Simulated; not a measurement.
# PtSe2 monolayer (2H) under uniaxial strain along a, the zigzag direction, with the width clamped, part 2 of 2

Aim: how do the optical modes of PtSe2 monolayer (2H) shift and split under this strain?

DFT PBE, scalar-relativistic, plane waves, PAW; PAW set soft_1.

So far, highest optical mode at the zone centre (no LO-TO term) (cm⁻¹): step 5 (zone-centre response at rest) 192; step 7 (strain 5 %) 189.

**8. Relaxation of a member: uniaxial strain of -3 % along a, the zigzag direction, with the width clamped**

The cell takes a uniaxial strain of -3 % along a, the zigzag direction, with the width clamped. The cell is held, and the atoms relax in it.

Contents of input.yaml:

```yaml
crystal:
  lattice:
    - [3.5265827076, 0.0, 0.0]
    - [-1.7632913538, 3.1485672303, 0.0]
    - [0.0, 0.0, 30.46]
  atoms:
    - { symbol: Pt, position: [0.3367511687, 0.6735023374, 0.3282994091] }
    - { symbol: Se, position: [0.664957749, 0.3299154979, 0.3773649959] }
    - { symbol: Se, position: [0.664957749, 0.3299154979, 0.2792338222] }
  periodic: [true, true, false]
kpoints:
  mp_grid: { grid: [15, 15, 1] }
hamiltonian:
  xc: pbe
  pseudopotentials: { kind: paw, paw: { folder: soft_1 } }
scf:
  occupations: { method: methfessel_paxton, width: 0.2 }
output:
  forces: true
  stress: true
  eigenvalues: true
relax:
  adjacent_minimum: "off"
  f_tol: 0.001
  max_steps: 60
```

Command:

```console
$ dft run input.yaml --threads 4 --pin off --max-ram 16384MiB --backend cpu --events-out ev --progress --plain --runs-dir out
```

Run time: 86 s. Hardware: 4 threads of Arm Neoverse V1, shared host; peak memory 0.99 GiB.

Step by step:

```csv
step,energy less that of the first step (eV),largest force component (eV/Å)
1,0.0000,0.1172
2,-0.0010,0.0781
3,-0.0015,0.0354
4,-0.0017,0.0012
5,-0.0017,0.0012
6,-0.0017,0.0000
```

The run keeps the 4 symmetry operations that it works with, so distortions that break them were not tested.

The atoms that moved most (Å):

| atom | dx | dy | dz | length |
| --- | --- | --- | --- | --- |
| Se3 | 0.000 | -0.005 | -0.010 | 0.011 |
| Se2 | 0.000 | -0.005 | 0.010 | 0.011 |
| Pt1 | 0.000 | 0.010 | 0.000 | 0.010 |

The relaxed structure:

```xyz
3
Lattice="3.5266 0.0000 0.0000 -1.7633 3.1486 0.0000 0.0000 0.0000 30.4600" Properties=species:S:1:pos:R:3
Pt    0.0000    2.1301   10.0000
Se    1.7633    1.0340   11.5049
Se    1.7633    1.0340    8.4951
```

Numbers from this step:

* area per atom: 3.701 Å²

The largest force component left is 0.0058 meV/Å.

**9. Modes of this member: uniaxial strain of -3 % along a, the zigzag direction, with the width clamped**

The zone-centre modes follow for uniaxial strain of -3 % along a, the zigzag direction, with the width clamped.

input.yaml, the sections that differ from step 8:

```yaml
crystal:
  lattice:
    - [3.5265827076, 0.0, 0.0]
    - [-1.7632913538, 3.1485672303, 0.0]
    - [0.0, 0.0, 30.46]
  atoms:
    - { symbol: Pt, position: [0.3382695476, 0.6765390953, 0.3282994091] }
    - { symbol: Se, position: [0.6641985595, 0.328397119, 0.3777038262] }
    - { symbol: Se, position: [0.6641985595, 0.328397119, 0.2788949919] }
  periodic: [true, true, false]
output:
  eigenvalues: true
phonons:
  method: dfpt
# kpoints, hamiltonian, scf: as in step 8
# relax: removed
```

The job ended after 3.8 min (4 threads; peak memory 2.3 GiB; 15 min of CPU time).

Numbers from this step:

| Property | Result |
| --- | --- |
| sum-rule residual before enforcement | 1.56e-5 eV/Å² |
| highest optical mode at the zone centre (no LO-TO term) | 193.4 cm⁻¹ |
| lowest optical zone-centre mode | 101.2 cm⁻¹ |

Patterns of degenerate modes are one choice out of their space. The modes at Γ (shares of kinetic energy by element, %):

```
mode  frequency (cm⁻¹)  symmetry  Pt %  Se %
   1               0.0  acoustic    55    45
   2               0.0  acoustic    55    45
   3               0.0  acoustic    55    45
   4             101.2        B1     4    96
   5             102.3        A2     0   100
   6             118.9        A1    45    55
   7             121.1        B2    45    55
   8             136.0        B1    41    59
   9             193.4        A1     0   100
```

The lowest optical mode is real, 101 cm⁻¹, and the highest lies at 193.4 cm⁻¹.

**10. The series together**

The members are set side by side, also those not shown above.

Energies are extrapolated to zero smearing, and E0 is that at rest; the cell is clamped and the atoms are relaxed; all runs use 15×15×1 k points and Methfessel-Paxton smearing of 0.2 eV. State of the crystal along the series:

| strain (%) | E - E0 (meV/atom) |
| --- | --- |
| -3 | 4.101 |
| -2 | 1.62 |
| -1 | 0.306 |
| 0 | 0 |
| 1 | 0.5391 |
| 2 | 1.845 |
| 3 | 3.933 |
| 4 | 6.851 |
| 5 | 10.63 |

Optical modes are counted from below at rest and tracked from member to member by their patterns, and modes that stay within 0.3 cm⁻¹ of each other stand once; labels, where given, are those at rest, then, where named, those of the strained cell; the cell is clamped and the atoms are relaxed; all runs use 15×15×1 k points and Methfessel-Paxton smearing of 0.2 eV. Optical modes along the series:

| strain (%) | optical mode 1 E'' single part (cm⁻¹) | optical mode 2 E'' to A2 single part (cm⁻¹) | optical mode 3 E' single part (cm⁻¹) | optical mode 4 E' to A1 single part (cm⁻¹) | optical mode 5 A2'' (cm⁻¹) | optical mode 6 A1' to A1 (cm⁻¹) |
| --- | --- | --- | --- | --- | --- | --- |
| -3 | 101.2 | 102.3 | 121.1 | 118.9 | 136 | 193.4 |
| -2 | 102.5 | 102.5 | 116.6 | 114.7 | 134.4 | 193.4 |
| -1 | 103 | 102.5 | 111.3 | 110.2 | 132.5 | 192.8 |
| 0 | 102.4 | 102.4 | 106.6 | 106.6 | 130.2 | 192 |
| 1 | 100.5 | 102.5 | 103.4 | 104.6 | 128 | 191.3 |
| 2 | 97.58 | 102.6 | 101.4 | 104.4 | 126.4 | 190.7 |
| 3 | 94.07 | 102.2 | 99.97 | 105.1 | 125.8 | 190.1 |
| 4 | 90.1 | 101.5 | 98.77 | 106.4 | 126.1 | 189.6 |
| 5 | 86.03 | 100.3 | 97.35 | 107.5 | 126.9 | 188.9 |

Value and slope at zero strain of a cubic (a lower polynomial where under five rows exist) through the rows within 2 % of rest. Slopes at rest:

| mode | frequency (cm⁻¹) | shift per percent of strain (cm⁻¹) |
| --- | --- | --- |
| optical mode 1 E'' single part | 102.4 | -1.24 |
| optical mode 2 E'' to A2 single part | 102.5 | 0.05 |
| optical mode 3 E' single part | 106.7 | -4.01 |
| optical mode 4 E' to A1 single part | 106.7 | -2.86 |
| optical mode 5 A2'' | 130.2 | -2.36 |
| optical mode 6 A1' to A1 | 192.1 | -0.78 |

**11. Results**

| Property | Result |
| --- | --- |
| members | 9 |
| highest optical mode at the zone centre (no LO-TO term), at rest | 192.0 cm⁻¹ |
| optical mode 3 E' single part, shift per percent | -4.01 cm⁻¹ |
| optical mode 4 E' to A1 single part, shift per percent | -2.86 cm⁻¹ |
| optical mode 5 A2'', shift per percent | -2.36 cm⁻¹ |
| optical mode 6 A1' to A1, shift per percent | -0.78 cm⁻¹ |

**Reading.** The strain lowers the symmetry: the level at 106.6 cm⁻¹ splits, into 97.3 and 107.5 cm⁻¹ at +5 %. Within 2 % of rest several modes bend away from a straight line, so single slopes hold only near rest. The width is clamped, so the contraction across the strain that a free sheet shows is left out. These are harmonic frequencies at zero temperature: anharmonic shifts, linewidths and thermal expansion are left out. Spin-orbit coupling is left out, which can matter for the heavy elements here. With no gap, or one that is small against the smearing, the frequencies hang on the k mesh and the smearing, most of all near Kohn anomalies. A semilocal functional can close a gap that the real compound would have, so the metallic treatment may be an artefact of the level. The starting cell was built on a prototype and not taken from a measurement. Only the zone centre was solved, so an instability at another wavevector cannot show here.

[Logs are printed without paths, hosts, clocks, repeated set-up lines and the standing remarks that a program may print on its own settings, such as how far it seeks lower states.]

[Hosts, paths, dates, database ids (printed as entryN), source tags and the programs' standing remarks are cut or masked in the printed files.]
